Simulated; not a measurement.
# Twisted graphene double bilayer, 46.83° (152 atoms): cheaper and dearer calculations compared, part 2 of 3

One fixed geometry of twisted graphene double bilayer, 46.83° (152 atoms) is solved on a ladder of settings.

Kohn-Sham DFT, PBE+D3(BJ), PAW (set soft_2), plane waves.

So far. Step 3 (Spin polarised): Forces differ from the reference by 0.005 meV/Å r.m.s. The run ended on the unpolarised solution; from a start without moments that doesn't show that none is preferred. Step 4 (JTH PAW set (780 eV)): Forces differ from the reference by 0.057 meV/Å r.m.s. It took 1.9 min and 10 cycles; the reference's time can't be set against it, since the two runs asked for unlike analyses.

**5. Functional BLYP+D3(BJ)**

BLYP pairs Becke exchange with LYP correlation, a common choice for molecules and liquids; it tends to underbind solids. Besides, the parameters of the dispersion term change with the functional.

This step: Kohn-Sham DFT, BLYP+D3(BJ), PAW (set soft_2), plane waves.

File input.yaml:

```yaml
crystal:
  lattice:
    - [10.7229, 0.0, 0.0]
    - [-5.36145, 9.2863, 0.0]
    - [0.0, 0.0, 24.18]
  atoms:
    [... the 152 atom lines of step 2 ...]
kpoints:
  mp_grid: { grid: [2, 2, 1] }
hamiltonian:
  xc: blyp
  dispersion: d3bj
scf:
  occupations: { method: gaussian, width: 0.025 }
output:
  forces: true
  populations: true
  dos:
    method: { smearing: { sigma: 0.08 } }
    de: 0.1
    projected:
      site_lists:
        C: [C]
        layer_1: [0, 1, 2, 3, 4, 5, 6, 7, 8, 9, 10, 11, 12, 13, 14, 15, 16, 17, 18, 19, 20, 21, 22, 23, 24, 25, 26, 27, 28, 29, 30, 31, 32, 33, 34, 35, 36, 37]
        layer_2: [38, 39, 40, 41, 42, 43, 44, 45, 46, 47, 48, 49, 50, 51, 52, 53, 54, 55, 56, 57, 58, 59, 60, 61, 62, 63, 64, 65, 66, 67, 68, 69, 70, 71, 72, 73, 74, 75]
        layer_3: [76, 77, 78, 79, 80, 81, 82, 83, 84, 85, 86, 87, 88, 89, 90, 91, 92, 93, 94, 95, 96, 97, 98, 99, 100, 101, 102, 103, 104, 105, 106, 107, 108, 109, 110, 111, 112, 113]
        layer_4: [114, 115, 116, 117, 118, 119, 120, 121, 122, 123, 124, 125, 126, 127, 128, 129, 130, 131, 132, 133, 134, 135, 136, 137, 138, 139, 140, 141, 142, 143, 144, 145, 146, 147, 148, 149, 150, 151]
  eigenvalues: true
```

Run with:

```
> dft run input.yaml --threads 8 --pin off --max-ram 15872MiB --backend cpu --events-out ev --progress --plain --runs-dir out
```

Numbers of over 12 decimals in the logs are rounded to 6 here.

What it wrote:

```text
[...]
Crystal: 152 atoms, lattice volume = 2407.749 Å³
Basis set: ecut = 420 eV, 46947 PW (Γ), exchange–correlation on 144×144×324 points (8 copies of the dense FFT grid, shifted against one another)
Bands: 456, of which v1, the nominal top of the filled ones, is band 304 counted from 1 (303 counted from 0)
Symmetry: 6 space group operations
[...]
k-points: 2 of 4
[...]
SCF iter   1: F=—  HF=-38311.372238 eV  |F-HF|=—  |Δ(HF+E_count)|=         —  Δρ=9.52e-3  dr2=1.56e0  ethr=1.77e-3  ⟨swp⟩=7.5  Hψ=4659  notcnv=0  defer=186
[...]
SCF iter   8: F=—  HF=-38310.713786 eV  |F-HF|=—  |Δ(HF+E_count)|=   5.46e-7  Δρ=2.60e-6  dr2=1.36e-7  ethr=2.06e-10  ⟨swp⟩=2.0  Hψ=1072  notcnv=0  defer=284
SCF iter   9: F=-38310.713787 eV  HF=-38310.713787 eV  |F-HF|=6.85e-9  |Δ(HF+E_count)|=   7.31e-7  Δρ=6.55e-7  dr2=1.29e-8  ethr=1.64e-11  ⟨swp⟩=30.5  Hψ=8216  notcnv=0
SCF 1 converged in 9 iterations: F = -38310.713787 eV  dr2 = 1.29e-8
[...]
SCF converged after 9 iterations
Free energy (F): -38310.713787 eV
[...]
Internal energy: -38310.713787 eV  (E = F + TS)
E sigma→0 (E₀):  -38310.713787 eV
Fermi energy:    2.355178 eV
[...]
Σ components = -38310.713787   (vs F -38310.713787, Δ=0.00e0)
--- Forces (eV/Å), atoms counted from 1 ---
  atom   1  C      0.00075356     0.00094271    -0.00273943
  atom   2  C      0.00023629     0.00065640     0.04020117
  atom   3  C      0.00001555    -0.00004272    -0.00563130
  atom   4  C     -0.00031005    -0.00126681     0.04392904
[...]
atom 152  C     -0.00031232    -0.00166742     0.00412296
  max |Σ_I F_I| component: 3.12e-17 eV/Å
--- Band table (eV) ---
[...]
--- Löwdin populations: 152 sites ---
  site symbol       q [e]
     0      C      3.9610
     1      C      3.9578
     2      C      3.9610
[...]
151      C      3.9610
  spilling = 0.009690 (of n_electrons = 608.000000)
```

It took 42 s on 8 threads of Intel Xeon Platinum 8488C (Sapphire Rapids), shared host; peak memory 10 GiB.

Forces differ from the reference by 9.4 meV/Å r.m.s.

**6. Cutoff 200 eV**

The basis is cut, and this run measures the price in accuracy. It goes from 420 to 200 eV.

This step: Kohn-Sham DFT, PBE+D3(BJ), PAW (set soft_2), plane waves.

Changes to input.yaml since step 5:

```diff
@@ -10,3 +10,3 @@
 hamiltonian:
-  xc: blyp
+  xc: pbe
   dispersion: d3bj
@@ -28 +28,3 @@
   eigenvalues: true
+basis:
+  ecutwfc: "200 eV"
```

What it wrote:

```text
[...]
Warning: basis.ecutwfc = 200 eV is below the records' recommended 420 eV, and the density's cutoff is lower with it unless basis.ecutrho_ratio is high enough to keep the records' density cutoff: compare with a run at a higher cutoff
[...]
Crystal: 152 atoms, lattice volume = 2407.749 Å³
Basis set: ecut = 200 eV, 15511 PW (Γ), exchange–correlation on 100×100×240 points (8 copies of the dense FFT grid, shifted against one another)
Bands: 456, of which v1, the nominal top of the filled ones, is band 304 counted from 1 (303 counted from 0)
Symmetry: 6 space group operations
[...]
k-points: 2 of 4
[...]
SCF iter   1: F=—  HF=-37897.771246 eV  |F-HF|=—  |Δ(HF+E_count)|=         —  Δρ=4.58e-2  dr2=1.63e1  ethr=1.77e-3  ⟨swp⟩=7.5  Hψ=4467  notcnv=0  defer=212
[...]
SCF iter  10: F=-37894.179632 eV  HF=-37894.179632 eV  |F-HF|=1.18e-9  |Δ(HF+E_count)|=   3.13e-8  Δρ=3.81e-7  dr2=4.88e-9  ethr=1.64e-11  ⟨swp⟩=29.0  Hψ=8112  notcnv=0
SCF 1 converged in 10 iterations: F = -37894.179632 eV  dr2 = 4.88e-9
[...]
SCF converged after 10 iterations
Free energy (F): -37894.179632 eV
[...]
Internal energy: -37894.179632 eV  (E = F + TS)
E sigma→0 (E₀):  -37894.179632 eV
Fermi energy:    2.174745 eV
[...]
--- Forces (eV/Å), atoms counted from 1 ---
  atom   1  C      0.00054571     0.00145749    -0.07449259
  atom   2  C      0.00041757     0.00021673     0.00249010
  atom   3  C      0.00016222     0.00038034    -0.07628961
  atom   4  C     -0.00035558    -0.00150789     0.00547821
  atom   5  C     -0.00150417    -0.00080894    -0.07420491
  atom   6  C      0.00063514    -0.00045832     0.00558727
  atom   7  C     -0.00153508    -0.00025615    -0.07449259
  atom   8  C      0.00109439     0.00078771     0.00424178
  atom   9  C     -0.00000000     0.00000000    -0.07201330
  atom  10  C     -0.00039648     0.00025326     0.00249010
  atom  11  C      0.00011019     0.00131083    -0.07552942
  atom  12  C     -0.00002110    -0.00046999     0.00249010
  atom  13  C      0.00045048     0.00043900    -0.07407865
  atom  14  C      0.00055377     0.00098931     0.00432613
[...]
atom 151  C      0.00019541     0.00045566    -0.00440559
  atom 152  C      0.00011019    -0.00131083     0.07552942
  max |Σ_I F_I| component: 3.05e-16 eV/Å
--- Band table (eV) ---
[...]
--- Löwdin populations: 152 sites ---
  site symbol       q [e]
     0      C      3.9623
     1      C      3.9582
     2      C      3.9623
[...]
151      C      3.9623
  spilling = 0.009410 (of n_electrons = 608.000000)
```

It took 16 s on 8 threads; peak memory 3.9 GiB; 1.9 min of CPU time.

The program notes that the cutoff lies under the one recommended for these potentials.

Forces differ from the reference by 19 meV/Å r.m.s.; the energy by +1766 meV/atom. The setting is coarser than the default on purpose.

**7. A changed input**

The input is spoilt on purpose; the run shows how that looks.

File input.yaml:

```yaml
crystal:
  lattice:
    - [10.7229, 0.0, 0.0]
    - [-5.36145, 9.2863, 0.0]
    - [0.0, 0.0, 24.18]
  atoms:
    - { symbol: C, position: [0.17544, 0.77193, 0.29088], spin: 2.0 }
    - { symbol: C, position: [0.19298, 0.64912, 0.29085] }
    - { symbol: C, position: [0.2807, 0.03509, 0.29088] }
    - { symbol: C, position: [0.29825, 0.91228, 0.29084] }
    - { symbol: C, position: [0.12281, 0.14035, 0.29088] }
    - { symbol: C, position: [0.14035, 0.01754, 0.29084] }
    - { symbol: C, position: [0.22807, 0.40351, 0.29088] }
    - { symbol: C, position: [0.24561, 0.2807, 0.29084] }
    - { symbol: C, position: [0.33333, 0.66667, 0.29088] }
    - { symbol: C, position: [0.35088, 0.54386, 0.29085] }
    - { symbol: C, position: [0.4386, 0.92982, 0.29088] }
    - { symbol: C, position: [0.45614, 0.80702, 0.29085] }
    - { symbol: C, position: [0.38596, 0.29825, 0.29087] }
    - { symbol: C, position: [0.40351, 0.17544, 0.29083] }
    - { symbol: C, position: [0.49123, 0.5614, 0.29088] }
    - { symbol: C, position: [0.50877, 0.4386, 0.29083] }
    - { symbol: C, position: [0.59649, 0.82456, 0.29088] }
    - { symbol: C, position: [0.61404, 0.70175, 0.29084] }
    - { symbol: C, position: [0.70175, 0.08772, 0.29087] }
    - { symbol: C, position: [0.7193, 0.96491, 0.29084] }
    - { symbol: C, position: [0.54386, 0.19298, 0.29086] }
    - { symbol: C, position: [0.5614, 0.07018, 0.29083] }
    - { symbol: C, position: [0.64912, 0.45614, 0.29086] }
    - { symbol: C, position: [0.66667, 0.33333, 0.29082] }
    - { symbol: C, position: [0.75439, 0.7193, 0.29088] }
    - { symbol: C, position: [0.77193, 0.59649, 0.29083] }
    - { symbol: C, position: [0.85965, 0.98246, 0.29088] }
    - { symbol: C, position: [0.87719, 0.85965, 0.29084] }
    - { symbol: C, position: [0.80702, 0.35088, 0.29086] }
    - { symbol: C, position: [0.82456, 0.22807, 0.29083] }
    - { symbol: C, position: [0.91228, 0.61404, 0.29087] }
    - { symbol: C, position: [0.92982, 0.49123, 0.29083] }
    [... 114 atom lines left out ...]
    - { symbol: C, position: [0.92983, 0.43859, 0.70917] }
    - { symbol: C, position: [0.94737, 0.57894, 0.70913] }
    - { symbol: C, position: [0.77193, 0.17544, 0.70917] }
    - { symbol: C, position: [0.78947, 0.31579, 0.70914] }
    - { symbol: C, position: [0.82456, 0.59649, 0.70917] }
    - { symbol: C, position: [0.84211, 0.73684, 0.70912] }
kpoints:
  mp_grid: { grid: [2, 2, 1] }
hamiltonian:
  xc: pbe
  dispersion: d3bj
scf:
  occupations: { method: gaussian, width: 0.025 }
  max_iter: 80
output:
  forces: true
```

What it wrote:

```text
Error: inconsistent input (magnetization.spin_polarized): false but per-atom `spin:`, `per_species`, `initial_magnetization`, `magnetic_field`, or `spin_locking` is set
```

It took 0.03 s on 8 threads; peak memory 0.04 GiB.

The run ended with an error.

The program's message: “Error: inconsistent input (magnetization.spin_polarized): false but per-atom `spin:`, `per_species`, `initial_magnetization`, `magnetic_field`, or `spin_locking` is set”

The fault in the input: a moment without spin polarisation (crystal.atoms[0].spin = 2.0 and starting moments = "other"). The fix is to switch spin polarisation on, or take the moment out.

**8. Another setting: accuracy = "medium"**

Changed here: accuracy = "medium".

File input.yaml:

```yaml
crystal:
  lattice:
    - [10.7229, 0.0, 0.0]
    - [-5.36145, 9.2863, 0.0]
    - [0.0, 0.0, 24.18]
  atoms:
    [... the 152 atom lines of step 2 ...]
kpoints:
  mp_grid: { grid: [2, 2, 1] }
hamiltonian:
  xc: pbe
  dispersion: d3bj
scf:
  occupations: { method: gaussian, width: 0.025 }
output:
  forces: true
  populations: intrinsic
  dos:
    method: { smearing: { sigma: 0.1 } }
    de: 0.1
    projected:
      site_lists:
        C: [C]
        layer_1: [0, 1, 2, 3, 4, 5, 6, 7, 8, 9, 10, 11, 12, 13, 14, 15, 16, 17, 18, 19, 20, 21, 22, 23, 24, 25, 26, 27, 28, 29, 30, 31, 32, 33, 34, 35, 36, 37]
        layer_2: [38, 39, 40, 41, 42, 43, 44, 45, 46, 47, 48, 49, 50, 51, 52, 53, 54, 55, 56, 57, 58, 59, 60, 61, 62, 63, 64, 65, 66, 67, 68, 69, 70, 71, 72, 73, 74, 75]
        layer_3: [76, 77, 78, 79, 80, 81, 82, 83, 84, 85, 86, 87, 88, 89, 90, 91, 92, 93, 94, 95, 96, 97, 98, 99, 100, 101, 102, 103, 104, 105, 106, 107, 108, 109, 110, 111, 112, 113]
        layer_4: [114, 115, 116, 117, 118, 119, 120, 121, 122, 123, 124, 125, 126, 127, 128, 129, 130, 131, 132, 133, 134, 135, 136, 137, 138, 139, 140, 141, 142, 143, 144, 145, 146, 147, 148, 149, 150, 151]
  eigenvalues: true
accuracy: medium
```

What it wrote:

```text
[...]
Crystal: 152 atoms, lattice volume = 2407.749 Å³
Basis set: ecut = 420 eV, 46947 PW (Γ), exchange–correlation on 144×144×324 points (8 copies of the dense FFT grid, shifted against one another)
Bands: 456, of which v1, the nominal top of the filled ones, is band 304 counted from 1 (303 counted from 0)
Symmetry: 6 space group operations
[...]
k-points: 2 of 4
[...]
SCF iter   1: F=—  HF=-38162.642350 eV  |F-HF|=—  |Δ(HF+E_count)|=         —  Δρ=2.32e-3  dr2=1.39e-1  ethr=1.77e-3  ⟨swp⟩=6.5  Hψ=4417  notcnv=0  defer=216
[...]
SCF iter   8: F=-38162.648263 eV  HF=-38162.648262 eV  |F-HF|=6.73e-7  |Δ(HF+E_count)|=   4.22e-7  Δρ=1.96e-6  dr2=5.96e-8  ethr=1.64e-11  ⟨swp⟩=32.5  Hψ=9744  notcnv=0
SCF iter   9: F=-38162.648263 eV  HF=-38162.648263 eV  |F-HF|=1.96e-10  |Δ(HF+E_count)|=   6.91e-7  Δρ=3.12e-7  dr2=3.49e-9  ethr=9.80e-12  ⟨swp⟩=11.0  Hψ=4033  notcnv=0
SCF 1 converged in 9 iterations: F = -38162.648263 eV  dr2 = 3.49e-9
[...]
SCF converged after 9 iterations
[...]
Free energy (F): -38162.648263 eV
[...]
Internal energy: -38162.648263 eV  (E = F + TS)
E sigma→0 (E₀):  -38162.648263 eV
Fermi energy:    2.011339 eV
[...]
Σ components = -38162.648263   (vs F -38162.648263, Δ=0.00e0)
--- Forces (eV/Å), atoms counted from 1 ---
  atom   1  C      0.00077118     0.00095628    -0.02218469
  atom   2  C      0.00025387     0.00068084     0.01456033
  atom   3  C     -0.00002105    -0.00005034    -0.02502596
  atom   4  C     -0.00030746    -0.00127605     0.01828823
[...]
atom 152  C     -0.00030602    -0.00167901     0.02354230
  max |Σ_I F_I| component: 3.85e-16 eV/Å
--- Band table (eV) ---
[...]
--- intrinsic populations: 152 sites ---
  site symbol       q [e]
     0      C      4.0017
     1      C      3.9983
     2      C      4.0017
[...]
151      C      4.0017
  spilling = -0.000000 (of n_electrons = 608.000000)
```

It took 48 s on 8 threads; peak memory 10 GiB.

Forces differ from the reference by 0 meV/Å r.m.s. The change had no effect here: energy, forces and cycles are those of the reference.

**9. Cost against change**

Differences are against the plane-wave reference (Kohn-Sham DFT, PBE+D3(BJ), PAW (set soft_2), plane waves), whose r.m.s. force component is 0.0134 eV/Å. Energies are set beside the reference only for runs with its functional, potentials and electron count. Times are for 8 threads of Intel Xeon Platinum 8488C (Sapphire Rapids), shared host. The reference's time includes grids, which some other runs skip.

```tsv
run	Δ force, r.m.s. (meV/Å)	Δ energy (meV/atom)	cycles	time	host memory (GiB)
reference	-	-	9	48 s	10
spin polarised §	0.005	0	12	55 s	11
JTH PAW set (780 eV)	0.057	-	10	1.9 min	12
functional BLYP+D3(BJ)	9.40	-	9	42 s	10
cutoff 200 eV	19.3	1766	10	16 s	3.9
accuracy = "medium"	0	0	9	48 s	10
```

§ No starting moments were typed, so this run doesn't test for magnetism.

**10. The reference in detail**

With the settings judged, the reference run is read for its physics.

The mean of these charges, 0.037 e, is only the charge that the projection spills.

Löwdin charges by element (they lack the spilled electrons, 0.037 e an atom on average):

```tsv
element	coordination	atoms	mean charge (e)	spread	least	most
C	all	152	0.0368	0.0028	0.0318	0.0407
```

By region:

```tsv
region	atoms	mean length of the force (eV/Å)
layer 1	38	0.02
layer 2	38	0.023
layer 3	38	0.023
layer 4	38	0.02
```

States in the cell by windows of 1 eV, zero at the Fermi level; the larger projections on atomic orbitals stand beside the total:

```tsv
from (eV)	to (eV)	total	C p	layer 1	layer 4	layer 2	layer 3	C s
-14	-13	23.8	14.1	5.9	5.9	5.9	5.9	9.4
-13	-12	19.6	13.1	4.9	4.9	4.8	4.8	6.3
-12	-11	36.0	24.5	8.9	8.9	8.9	8.9	11.1
-11	-10	16.9	12.7	4.1	4.1	4.2	4.2	4.1
-10	-9	20.2	16.6	5.0	5.0	5.1	5.1	3.5
-9	-8	49.3	41.2	12.1	12.1	12.4	12.4	7.6
-8	-7	34.7	32.6	8.6	8.6	8.5	8.5	1.6
-7	-6	80.6	75.7	20.4	20.4	19.6	19.6	4.2
-6	-5	50.1	48.9	11.9	11.9	13.0	13.0	0.8
-5	-4	44.0	43.1	11.2	11.2	10.7	10.7	0.7
-4	-3	40.4	40.2	10.6	10.6	9.6	9.6	0.1
-3	-2	33.2	33.1	8.1	8.1	8.4	8.4	0.0
-2	-1	15.6	15.6	3.6	3.6	4.2	4.2	0.0
-1	0	5.5	5.4	1.4	1.4	1.3	1.3	0.0
0	1	6.2	6.2	1.4	1.4	1.7	1.7	0.0
1	2	24.8	24.0	6.1	6.1	5.9	5.9	0.0
2	3	21.3	20.5	5.1	5.1	5.1	5.1	0.0
3	4	30.0	24.7	6.2	6.2	6.2	6.2	0.0
4	5	17.9	7.9	1.8	1.8	2.1	2.1	0.0
```

Between -20 and -14 eV lie 138 more states.

The levels nearest the highest filled one (over half full), pooled over k-points and spins:

```tsv
level less the highest filled one (eV)	occupation
-0.436	2
-0.434	2
-0.0967	2
-0.0963	2
-8.0e-4	2
0	2
1.57	0
1.57	0
1.73	0
1.73	0
1.85	0
1.85	0
```

Planar average of the electrostatic potential energy along the normal, with the Fermi level as zero, after a running mean with a triangular window 4 Å wide at its base:

```tsv
height (Å)	potential energy (eV)
0.0	4.27
0.7	4.27
1.3	4.27
2.1	4.27
2.7	4.27
3.4	4.26
4.2	4.17
4.8	3.47
5.5	-0.33
6.1	-4.61
6.9	-8.82
7.6	-7.01
8.2	-3.68
9.0	-2.82
9.6	-5.36
10.3	-8.98
11.0	-6.68
11.6	-3.48
12.4	-3.01
13.0	-5.78
13.7	-9.06
14.5	-6.27
15.1	-3.21
15.8	-3.13
16.4	-6.11
17.2	-9.03
17.9	-5.66
18.5	-1.38
19.3	3.01
19.9	4.10
20.6	4.25
21.3	4.27
21.9	4.27
22.7	4.27
23.3	4.27
24.0	4.27
```

(Part 2 of 3 ends here.)

[Logs are printed without paths, hosts, clocks, repeated set-up lines and the standing remarks that a program may print on its own settings, such as how far it seeks lower states.]

[Hosts, paths, dates, database ids (printed as entryN), source tags and the programs' standing remarks are cut or masked in the printed files.]
